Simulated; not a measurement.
## I on Au(111): change of the work function

Wanted: Δφ(θ) for I/Au(111), starting from the fcc site.

Method: plane-wave DFT, PBE, built-in PAW, in the first sound run; inputs show where later runs differ.

Report form: the programs' logs are mostly left out.

### Step 1. The starting structure

The cell holds 4 atoms: 4 Au. Its edges and angles: a = 2.885 Å, b = 2.885 Å, c = 25.067 Å, α = 90.0°, β = 90.0°, γ = 60.0°. Vacuum lies along c.

Coordinates:

```cif
data_structure
_symmetry_space_group_name_H-M 'P 1'
_symmetry_Int_Tables_number 1
_cell_length_a 2.8850
_cell_length_b 2.8850
_cell_length_c 25.0668
_cell_angle_alpha 90.000
_cell_angle_beta 90.000
_cell_angle_gamma 60.000
_cell_volume 180.68
loop_
_atom_site_label
_atom_site_type_symbol
_atom_site_fract_x
_atom_site_fract_y
_atom_site_fract_z
_atom_site_occupancy
Au1 Au 0.00000 0.00000 0.35904 1
Au2 Au 0.33333 0.33333 0.45301 1
Au3 Au 0.66667 0.66667 0.54699 1
Au4 Au 0.00000 0.00000 0.64096 1
```

### Step 2. The clean slab

The bare slab comes first, as the zero from which every change is counted. The two lowest layers are held at bulk places and the upper ones relax. The dipole correction removes the false field that a one-sided slab makes across the periodic vacuum, so each face gets a flat vacuum level of its own.

input.yaml reads:

```yaml
crystal:
  lattice:
    - [2.8849956672, 0.0, 0.0]
    - [1.4424978336, 2.4984795376, 0.0]
    - [0.0, 0.0, 25.0667672949]
  atoms:
    - { symbol: Au, position: [0.0, 0.0, 0.3590411118] }
    - { symbol: Au, position: [0.3333333333, 0.3333333333, 0.4530137039] }
    - { symbol: Au, position: [0.6666666667, 0.6666666667, 0.5469862961] }
    - { symbol: Au, position: [0.0, 0.0, 0.6409588882] }
kpoints:
  mp_grid: { grid: [12, 12, 1] }
hamiltonian:
  xc: pbe
scf:
  occupations: { method: fermi_dirac, width: 0.1 }
  convergence: { dr2_threshold: 1.0e-08 }
efield:
  axis: 3
  dipole_correction: true
  ramp_position: 0.97
  ramp_width: 0.06
relax:
  f_tol: 0.02
  max_steps: 60
  constraints: [{ sites: [0, 1] }]
output:
  write_potential: true
  write_density: true
  volumetric_format: npy
```

Run with:

```
dft run input.yaml --threads 4 --pin off --max-ram 12288MiB --backend cpu --events-out ev --progress --plain --runs-dir out
```

Elapsed: 14 s, on 4 threads of Arm Neoverse V1, shared host; peak memory 0.51 GiB.

Relaxation path:

| step | energy less that of the first step (eV) | largest force component (eV/Å) |
| --- | --- | --- |
| 1 | 0.0000 | 0.4529 |
| 2 | -0.0379 | 0.1601 |
| 3 | -0.0404 | 0.0334 |
| 4 | -0.0405 | 0.0003 |

The run keeps the 6 symmetry operations that it works with, so distortions that break them were not tested.

The atoms that moved most (Å):

| atom | dx | dy | dz | length |
| --- | --- | --- | --- | --- |
| Au4 | 0.000 | 0.000 | 0.225 | 0.225 |
| Au3 | 0.000 | 0.000 | 0.081 | 0.081 |

Final coordinates:

```xyz
4
Lattice="2.8850 0.0000 0.0000 1.4425 2.4985 0.0000 0.0000 0.0000 25.0668" Properties=species:S:1:pos:R:3
Au    0.0000    0.0000    9.0000
Au    1.4425    0.8328   11.3556
Au    2.8850    1.6657   13.7926
Au    0.0000    0.0000   16.2921
```

This step gave:

| Item | Value |
| --- | --- |
| energy at zero smearing | -52596.6482 eV |
| work function, upper face | 5.161 eV |
| work function, lower face | 5.089 eV |
| dipole along the normal | -0.002856 e·Å |
| step between the vacuum levels | 0.07171 eV |

Running mean over 2.356 Å of the planar mean; the ramp of the sawtooth is left out. Table of electron's electrostatic potential energy less the Fermi level by z:

| z (Å) | electron's electrostatic potential energy less the Fermi level (eV) |
| --- | --- |
| 3.5 | 5.09 |
| 4.0 | 5.09 |
| 4.5 | 5.09 |
| 5.0 | 5.09 |
| 5.5 | 5.07 |
| 6.0 | 5.03 |
| 6.5 | 4.84 |
| 7.0 | 4.02 |
| 7.5 | 1.06 |
| 8.0 | -3.47 |
| 8.5 | -7.10 |
| 9.0 | -8.30 |
| 9.5 | -8.57 |
| 10.0 | -8.66 |
| 10.5 | -8.70 |
| 11.0 | -8.73 |
| 11.5 | -8.66 |
| 12.0 | -8.28 |
| 12.5 | -8.00 |
| 13.0 | -8.13 |
| 13.5 | -8.52 |
| 14.0 | -8.47 |
| 14.5 | -7.78 |
| 15.0 | -7.31 |
| 15.5 | -7.54 |
| 16.0 | -8.13 |
| 16.5 | -7.87 |
| 17.0 | -5.77 |
| 17.5 | -1.46 |
| 18.0 | 2.69 |
| 18.5 | 4.60 |
| 19.0 | 5.02 |
| 19.5 | 5.13 |
| 20.0 | 5.15 |
| 20.5 | 5.16 |
| 21.0 | 5.16 |
| 21.5 | 5.16 |
| 22.0 | 5.16 |

The relaxation took 4 steps and lowered the energy by 0.040 eV; the largest force on the free atoms ends at 3.3e-4 eV/Å.

The work function of the upper face is 5.16 eV.

### Step 3. The covered slab, k-mesh 4×4×1, coverage 0.111 ML

System of this step: Au36I (I/Au(111)). The cell holds 37 atoms: 36 Au and 1 I. Its edges and angles: a = 8.655 Å, b = 8.655 Å, c = 27.651 Å, α = 90.0°, β = 90.0°, γ = 60.0°. Vacuum lies along c.

The clean slab as it ended is repeated in the plane and the adsorbate is set on one face; the cell's size fixes the coverage, and the k-mesh shrinks with it to keep the sampling density about even. Adsorbate and upper layers relax, since the dipole depends on the height.

input.yaml reads:

```yaml
crystal:
  lattice:
    - [8.6549870016, 0.0, 0.0]
    - [4.3274935008, 7.4954386128, 0.0]
    - [0.0, 0.0, 27.6507450727]
  atoms:
    - { symbol: Au, position: [0.0, 0.0, 0.3254885167] }
    - { symbol: Au, position: [0.1111111111, 0.1111111111, 0.4106793169] }
    - { symbol: Au, position: [0.2222222222, 0.2222222222, 0.4988145769] }
    - { symbol: Au, position: [0.0, 0.0, 0.5892097818] }
    - { symbol: Au, position: [0.0, 0.3333333333, 0.3254885167] }
    - { symbol: Au, position: [0.1111111111, 0.4444444444, 0.4106793169] }
    - { symbol: Au, position: [0.2222222222, 0.5555555556, 0.4988145769] }
    - { symbol: Au, position: [0.0, 0.3333333333, 0.5892097818] }
[... 25 atom lines left out ...]
    - { symbol: Au, position: [0.7777777778, 0.7777777778, 0.4106793169] }
    - { symbol: Au, position: [0.8888888889, 0.8888888889, 0.4988145769] }
    - { symbol: Au, position: [0.6666666667, 0.6666666667, 0.5892097818] }
    - { symbol: I, position: [0.1111111111, 0.1111111111, 0.6745114833] }
kpoints:
  mp_grid: { grid: [4, 4, 1] }
hamiltonian:
  xc: pbe
scf:
  occupations: { method: fermi_dirac, width: 0.1 }
  convergence: { dr2_threshold: 1.0e-08 }
efield:
  axis: 3
  dipole_correction: true
  ramp_position: 0.97
  ramp_width: 0.06
relax:
  f_tol: 0.02
  max_steps: 60
  constraints:
    - { sites: [0, 1, 4, 5, 8, 9, 12, 13, 16, 17, 20, 21, 24, 25, 28, 29, 32, 33] }
output:
  bader: true
  write_potential: true
  write_density: true
  volumetric_format: npy
```

The job ended after 8.5 min (4 threads; peak memory 8.3 GiB; 34 min of CPU time).

Step by step:

| step | energy less that of the first step (eV) | largest force component (eV/Å) |
| --- | --- | --- |
| 1 | 0.0000 | 0.5342 |
| 2 | -0.0317 | 0.2947 |
| 3 | -0.0667 | 0.0199 |

The run keeps the 6 symmetry operations that it works with, so distortions that break them were not tested.

The atoms that moved most (Å):

| atom | dx | dy | dz | length |
| --- | --- | --- | --- | --- |
| Au16 | 0.051 | -0.029 | 0.005 | 0.059 |
| Au8 | 0.000 | 0.059 | 0.005 | 0.059 |
| Au4 | -0.051 | -0.029 | 0.005 | 0.059 |
| Au20 | 0.021 | 0.012 | -0.039 | 0.046 |
| Au32 | -0.021 | 0.012 | -0.039 | 0.046 |
| Au24 | 0.000 | -0.025 | -0.039 | 0.046 |
| Au7 | -0.005 | 0.003 | -0.022 | 0.023 |
| Au19 | 0.005 | 0.003 | -0.022 | 0.023 |

Final coordinates:

```xyz
37
Lattice="8.6550 0.0000 0.0000 4.3275 7.4954 0.0000 0.0000 0.0000 27.6507" Properties=species:S:1:pos:R:3
Au    0.0000    0.0000    9.0000
Au    1.4425    0.8328   11.3556
Au    2.8785    1.6619   13.8094
Au   -0.0510   -0.0294   16.2974
Au    1.4425    2.4985    9.0000
Au    2.8850    3.3313   11.3556
Au    4.3230    4.1668   13.7707
Au    1.4425    2.5573   16.2974
Au    2.8850    4.9970    9.0000
Au    4.3275    5.8298   11.3556
Au    5.7700    6.6701   13.8094
Au    2.8862    4.9963   16.2815
Au    2.8850    0.0000    9.0000
Au    4.3275    0.8328   11.3556
Au    5.7700    1.6604   13.7707
Au    2.9359   -0.0294   16.2974
Au    4.3275    2.4985    9.0000
Au    5.7700    3.3313   11.3556
Au    7.2170    4.1668   13.7707
Au    4.3487    2.5108   16.2532
Au    5.7700    4.9970    9.0000
Au    7.2125    5.8298   11.3556
Au    8.6439    6.6690   13.8038
Au    5.7700    4.9724   16.2532
Au    5.7700    0.0000    9.0000
Au    7.2125    0.8328   11.3556
Au    8.6615    1.6619   13.8094
Au    5.7700    0.0014   16.2815
Au    7.2125    2.4985    9.0000
Au    8.6550    3.3313   11.3556
Au   10.0975    4.1514   13.8038
Au    7.1912    2.5108   16.2532
Au    8.6550    4.9970    9.0000
Au   10.0975    5.8298   11.3556
Au   11.5510    6.6690   13.8038
Au    8.6538    4.9963   16.2815
I     1.4425    0.8328   18.6691
```

Numbers from this step:

```
energy at zero smearing        : -480883.4040 eV
work function, upper face      : 5.071 eV
work function, lower face      : 5.123 eV
dipole along the normal        : 0.01846 e·Å
step between the vacuum levels : -0.05149 eV
```

Running mean over 2.356 Å of the planar mean; the ramp of the sawtooth is left out. Table of electron's electrostatic potential energy less the Fermi level by z:

| z (Å) | electron's electrostatic potential energy less the Fermi level (eV) |
| --- | --- |
| 4 | 5.12 |
| 5 | 5.12 |
| 6 | 5.06 |
| 7 | 4.04 |
| 8 | -3.44 |
| 9 | -8.29 |
| 10 | -8.64 |
| 11 | -8.72 |
| 12 | -8.26 |
| 13 | -8.11 |
| 14 | -8.48 |
| 15 | -7.47 |
| 16 | -8.23 |
| 17 | -6.05 |
| 18 | 1.84 |
| 19 | 3.90 |
| 20 | 4.54 |
| 21 | 5.01 |
| 22 | 5.07 |
| 23 | 5.07 |
| 24 | 5.07 |

The relaxation took 3 steps and lowered the energy by 0.067 eV; the largest force on the free atoms ends at 0.020 eV/Å.

The covered face has 5.07 eV, -0.09 eV against the clean one; the bare back face has moved by +0.03 eV, a measure of how thin the slab is.

### Step 4. Adsorbate added, k-mesh 6×6×1, coverage 0.25 ML

System of this step: Au16I (I/Au(111)). The cell holds 17 atoms: 16 Au and 1 I. Its edges and angles: a = 5.770 Å, b = 5.770 Å, c = 27.651 Å, α = 90.0°, β = 90.0°, γ = 60.0°. Vacuum lies along c.

Another coverage, to see how the dipoles act on each other as their distance changes.

input.yaml reads:

```yaml
crystal:
  lattice:
    - [5.7699913344, 0.0, 0.0]
    - [2.8849956672, 4.9969590752, 0.0]
    - [0.0, 0.0, 27.6507450727]
  atoms:
    - { symbol: Au, position: [0.0, 0.0, 0.3254885167] }
    - { symbol: Au, position: [0.1666666667, 0.1666666667, 0.4106793169] }
    - { symbol: Au, position: [0.3333333333, 0.3333333333, 0.4988145769] }
    - { symbol: Au, position: [0.0, 0.0, 0.5892097818] }
    - { symbol: Au, position: [0.0, 0.5, 0.3254885167] }
    - { symbol: Au, position: [0.1666666667, 0.6666666667, 0.4106793169] }
    - { symbol: Au, position: [0.3333333333, 0.8333333333, 0.4988145769] }
    - { symbol: Au, position: [0.0, 0.5, 0.5892097818] }
    - { symbol: Au, position: [0.5, 0.0, 0.3254885167] }
    - { symbol: Au, position: [0.6666666667, 0.1666666667, 0.4106793169] }
    - { symbol: Au, position: [0.8333333333, 0.3333333333, 0.4988145769] }
    - { symbol: Au, position: [0.5, 0.0, 0.5892097818] }
    - { symbol: Au, position: [0.5, 0.5, 0.3254885167] }
    - { symbol: Au, position: [0.6666666667, 0.6666666667, 0.4106793169] }
    - { symbol: Au, position: [0.8333333333, 0.8333333333, 0.4988145769] }
    - { symbol: Au, position: [0.5, 0.5, 0.5892097818] }
    - { symbol: I, position: [0.1666666667, 0.1666666667, 0.6745114833] }
kpoints:
  mp_grid: { grid: [6, 6, 1] }
hamiltonian:
  xc: pbe
scf:
  occupations: { method: fermi_dirac, width: 0.1 }
  convergence: { dr2_threshold: 1.0e-08 }
efield:
  axis: 3
  dipole_correction: true
  ramp_position: 0.97
  ramp_width: 0.06
relax:
  f_tol: 0.02
  max_steps: 60
  constraints: [{ sites: [0, 1, 4, 5, 8, 9, 12, 13] }]
output:
  bader: true
  dos: { projected: true, e_range: [-8, 4] }
  write_potential: true
  write_density: true
  volumetric_format: npy
  elf: true
```

Elapsed: 2.8 min, on 4 threads; peak memory 3.5 GiB; 11 min of CPU time.

The steps of the relaxation:

| step | energy less that of the first step (eV) | largest force component (eV/Å) |
| --- | --- | --- |
| 1 | 0.0000 | 0.4321 |
| 2 | -0.0211 | 0.4899 |
| 3 | -0.0677 | 0.0280 |
| 4 | -0.0680 | 0.0038 |

The run keeps the 6 symmetry operations that it works with, so distortions that break them were not tested.

The atoms that moved most (Å):

| atom | dx | dy | dz | length |
| --- | --- | --- | --- | --- |
| Au16 | 0.000 | 0.000 | -0.136 | 0.136 |
| Au15 | 0.000 | 0.000 | 0.103 | 0.103 |
| I17 | 0.000 | 0.000 | 0.060 | 0.060 |
| Au4 | -0.018 | -0.010 | 0.017 | 0.026 |
| Au12 | 0.018 | -0.010 | 0.017 | 0.026 |
| Au8 | 0.000 | 0.020 | 0.017 | 0.026 |
| Au3 | -0.008 | -0.005 | -0.018 | 0.020 |
| Au7 | 0.000 | 0.010 | -0.018 | 0.020 |

Final coordinates:

```
Au I
1.0
     5.76999    0.00000    0.00000
     2.88500    4.99696    0.00000
     0.00000    0.00000   27.65075
Au I
16 1
Direct
  0.00000 0.00000 0.32549
  0.16667 0.16667 0.41068
  0.33238 0.33238 0.49817
  0.99797 0.99797 0.58981
  0.00000 0.50000 0.32549
  0.16667 0.66667 0.41068
  0.33238 0.83525 0.49817
  0.99797 0.50405 0.58981
  0.50000 0.00000 0.32549
  0.66667 0.16667 0.41068
  0.83525 0.33238 0.49817
  0.50405 0.99797 0.58981
  0.50000 0.50000 0.32549
  0.66667 0.66667 0.41068
  0.83333 0.83333 0.50253
  0.50000 0.50000 0.58427
  0.16667 0.16667 0.67668
```

This step gave:

* energy at zero smearing: -217900.1423 eV
* work function, upper face: 5.024 eV
* work function, lower face: 5.137 eV
* dipole along the normal: 0.01803 e·Å
* step between the vacuum levels: -0.1132 eV

The density of states has structure finer than the step of the table below, so its rows give means over 0.25 eV, whole bins alone (the curve runs from -8 to 1.98 eV). Peaks (eV: height): -4.390: 55.7, -4.270: 57.2, -4.090: 66.7, -4.030: 55.7, -3.970: 60.4, -3.400: 82.4, -2.230: 74.2.

Table of density of states by energy, zero at the Fermi level; means over each step:

| energy (eV) | density of states (states/eV a cell) |
| --- | --- |
| -7.75 | 2.92 |
| -7.50 | 2.57 |
| -7.25 | 2.66 |
| -7.00 | 7.41 |
| -6.75 | 8.56 |
| -6.50 | 18.2 |
| -6.25 | 24.3 |
| -6.00 | 32.3 |
| -5.75 | 24.5 |
| -5.50 | 24.3 |
| -5.25 | 21.8 |
| -5.00 | 30.7 |
| -4.75 | 34.7 |
| -4.50 | 42.5 |
| -4.25 | 47.6 |
| -4.00 | 46.3 |
| -3.75 | 26.8 |
| -3.50 | 39.3 |
| -3.25 | 30.6 |
| -3.00 | 38.2 |
| -2.75 | 36.5 |
| -2.50 | 32.0 |
| -2.25 | 45.6 |
| -2.00 | 36.7 |
| -1.75 | 21.5 |
| -1.50 | 11.2 |
| -1.25 | 7.84 |
| -1.00 | 4.64 |
| -0.75 | 5.40 |
| -0.50 | 4.91 |
| -0.25 | 4.78 |
| 0.00 | 5.85 |
| 0.25 | 5.86 |
| 0.50 | 5.62 |
| 0.75 | 6.59 |
| 1.00 | 2.60 |
| 1.25 | 5.29 |
| 1.50 | 6.12 |
| 1.75 | 4.12 |

Projected DOS per atom over height of the atomic layer and energy from the Fermi level. Layers: Au4 Au4 Au4 Au4 I from below.

Ten even steps from '0' (0.03 states/eV) to '9' (3.11 states/eV), each cell a mean:
```
00000
00000
00000
00010
00001
00001
10002
11128
56544
87662
85683
74673
74572
98892
67771
45651
44540
57640
25420
12210
00000
00000
```
Columns: height of the atomic layer (Å) from 9 to 18.7; rows upwards: energy from the Fermi level (eV) from -7.96 to 1.95.

ELF in the ca plane at fractional y = 0.167, with atoms of Au and I within 0.2 Å of it. It is the smooth field of the valence electrons, not physical close to the nuclei.

Ten even steps from '0' (0.00) to '9' (0.78), each cell a mean:
```
43222222223554322345432589999742000000000000
43222322223554322345432247886421000000000000
32234553223343222334332112343210000000000000
22246775322222211223221000000000000000000000
22357986422222111222221000000000000000000000
22257886322222111222221000000000000000000000
32235664322333212233321101121100000000000000
43223333223444322344432125665310000000000000
43222222223554322355432369998631000000000000
43223333223444322344323688999852000000000000
32235664322333211233225776789963100000000000
22357886322222211122235653368973100000000000
22357986422222111122236644368973100000000000
22246775322222211222225764579963100000000000
32234553223343222334324788899852100000000000
```
Columns run along c (16.0 Å, from fractional 0.34 to 0.92 of the cell), rows up along a (5.8 Å). Atoms in or near the plane, at fractional coordinates: Au at (0.41, 0.17), Au at (0.41, 0.67), I at (0.68, 0.17).

Electrostatic potential energy in the ca plane at fractional y = 0.167, with atoms of Au and I within 0.2 Å of it. With pseudopotentials it is smooth inside the atoms' cores, unlike the true potential.

Ten even steps from '0' (-39 eV) to '9' (9 eV), each cell a mean:
```
58998889987435898754689988899999999999999999
68998889987435898754689999999999999999999999
78985347898767899876789999999999999999999999
89851002799888999988999999999999999999999999
99830000689999999999999999999999999999999999
99840001699999999999999999999999999999999999
88873115898878999887899999999999999999999999
68987678998656899755689999999999999999999999
58998889987435898743689999999999999999999999
68987678997546899865789876689999999999999999
88873115898878999888888655557999999999999999
99840001699999999999998569856899999999999999
99830000689999999999997579965899999999999999
89850002799888999988898557756999999999999999
78986447898767899876788765568999999999999999
```
Columns run along c (16.0 Å, from fractional 0.34 to 0.92 of the cell; values clipped at the 3rd and 97th percentile), rows up along a (5.8 Å). Atoms in or near the plane, at fractional coordinates: Au at (0.41, 0.17), Au at (0.41, 0.67), I at (0.68, 0.17).

Valence density in the ca plane at fractional y = 0.167, with atoms of Au and I within 0.2 Å of it. It is the smooth field of the valence electrons, not physical close to the nuclei.

Ten steps, logarithmic in the rise over the least value, from '0' (0 e/Å³) to '9' (16 e/Å³), each cell a mean:
```
42112221123454212345421122211000000000000000
42112221123454212345421001000000000000000000
32124553212333211233311000000000000000000000
21247876311222111122110000000000000000000000
11258997421111111111110000000000000000000000
11257986311111111112110000000000000000000000
22235764212232111223210000000000000000000000
32123332112443211344321000000000000000000000
42112221123454212345421111110000000000000000
32123332112443211244321223321000000000000000
22235764212232111122222346542100000000000000
11257986321121111111112479963100000000000000
11258997421111100111112489963100000000000000
21247876311222111122212368753100000000000000
32124543212333211233322234432100000000000000
```
Columns run along c (16.0 Å, from fractional 0.34 to 0.92 of the cell), rows up along a (5.8 Å). Atoms in or near the plane, at fractional coordinates: Au at (0.41, 0.17), Au at (0.41, 0.67), I at (0.68, 0.17).

The relaxation took 4 steps and lowered the energy by 0.068 eV; the largest force on the free atoms ends at 0.0038 eV/Å.

By hand: a sheet of dipoles makes a step −p/(ε₀A) in the electron's potential. With e/ε₀ = 180.95 V·Å, p = 0.01803 e·Å and A = 28.83 Å², that is −180.95 × (0.01803) / 28.83 = -0.113 eV, and the two vacuum levels of the run differ by -0.113 eV.

The covered face has 5.02 eV, -0.14 eV against the clean one; the bare back face has moved by +0.05 eV, a measure of how thin the slab is.

### Step 5. The covered slab, k-mesh 6×6×1, coverage 0.5 ML

System of this step: Au8I (I/Au(111)). The cell holds 18 atoms: 16 Au and 2 I. Cell: a = 5.770 Å, b = 5.770 Å, c = 27.651 Å, α = 90.0°, β = 90.0°, γ = 60.0°. Vacuum lies along c.

input.yaml: that of step 4 with these lines changed.

```diff
@@ -23,2 +23,3 @@
     - { symbol: I, position: [0.1666666667, 0.1666666667, 0.6745114833] }
+    - { symbol: I, position: [0.6666666667, 0.1666666667, 0.6745114833] }
 kpoints:
@@ -45,2 +46 @@
   volumetric_format: npy
-  elf: true
```

The job ended after 18 min (4 threads; peak memory 4.3 GiB).

Relaxation path:

| step | energy less that of the first step (eV) | largest force component (eV/Å) |
| --- | --- | --- |
| 1 | 0.0000 | 1.5487 |
| 2 | -0.5201 | 0.4304 |
| 3 | -0.6820 | 0.2562 |
| 4 | -0.7560 | 0.1416 |
| 5 | -0.8074 | 0.0706 |
| 6 | -0.8395 | 0.0651 |
| 7 | -0.8628 | 0.0561 |
| 8 | -0.8842 | 0.0432 |
| 9 | -0.8998 | 0.0283 |
| 10 | -0.9085 | 0.0158 |
| 11 | -0.9123 | 0.0150 |
| 12 | -0.9142 | 0.0122 |
| 13 | -0.9139 | 0.0533 |
| 14 | -0.9147 | 0.0420 |
| 15 | -0.9153 | 0.0081 |

Relaxation step 13 was tried and not accepted.

The run keeps the 4 symmetry operations that it works with, so distortions that break them were not tested.

The atoms that moved most (Å):

| atom | dx | dy | dz | length |
| --- | --- | --- | --- | --- |
| I18 | 0.000 | 1.661 | 0.684 | 1.796 |
| I17 | 0.000 | 1.661 | 0.684 | 1.796 |
| Au4 | 0.000 | -0.009 | -0.079 | 0.080 |
| Au12 | 0.000 | -0.009 | -0.079 | 0.080 |
| Au15 | 0.000 | -0.009 | -0.015 | 0.017 |
| Au7 | 0.000 | -0.009 | -0.015 | 0.017 |
| Au8 | 0.000 | -0.005 | 0.015 | 0.016 |
| Au16 | 0.000 | -0.005 | 0.015 | 0.016 |

The relaxed structure:

```xyz
18
Lattice="5.7700 0.0000 0.0000 2.8850 4.9970 0.0000 0.0000 0.0000 27.6507" Properties=species:S:1:pos:R:3
Au    0.0000    0.0000    9.0000
Au    1.4425    0.8328   11.3556
Au    2.8850    1.6731   13.8024
Au    0.0000   -0.0090   16.2128
Au    1.4425    2.4985    9.0000
Au    2.8850    3.3313   11.3556
Au    4.3275    4.1555   13.7779
Au    1.4425    2.4931   16.3069
Au    2.8850    0.0000    9.0000
Au    4.3275    0.8328   11.3556
Au    5.7700    1.6731   13.8024
Au    2.8850   -0.0090   16.2128
Au    4.3275    2.4985    9.0000
Au    5.7700    3.3313   11.3556
Au    7.2125    4.1555   13.7779
Au    4.3275    2.4931   16.3069
I     1.4425    2.4934   19.3351
I     4.3275    2.4934   19.3351
```

The relaxation took 15 steps and lowered the energy by 0.92 eV; the largest force on the free atoms ends at 0.0081 eV/Å.

The covered face has 5.02 eV, -0.14 eV against the clean one; the bare back face has moved by +0.04 eV, a measure of how thin the slab is.

(Part 1 of 2 ends here.)

[Logs are printed without paths, hosts, clocks, repeated set-up lines and the standing remarks that a program may print on its own settings, such as how far it seeks lower states.]

[Hosts, paths, dates, database ids (printed as entryN), source tags and the programs' standing remarks are cut or masked in the printed files.]

[Maps of the electrostatic potential energy from the program leave out the sawtooth potential of an applied field or a dipole correction, so their vacuum need not be flat; planar profiles and work functions include it.]

[The density of states shown here was stored with 400 of the rows of the run's finer table, so its peaks can read low, often by over a quarter, or be missed, and its means over a window can be off by a tenth or more.]
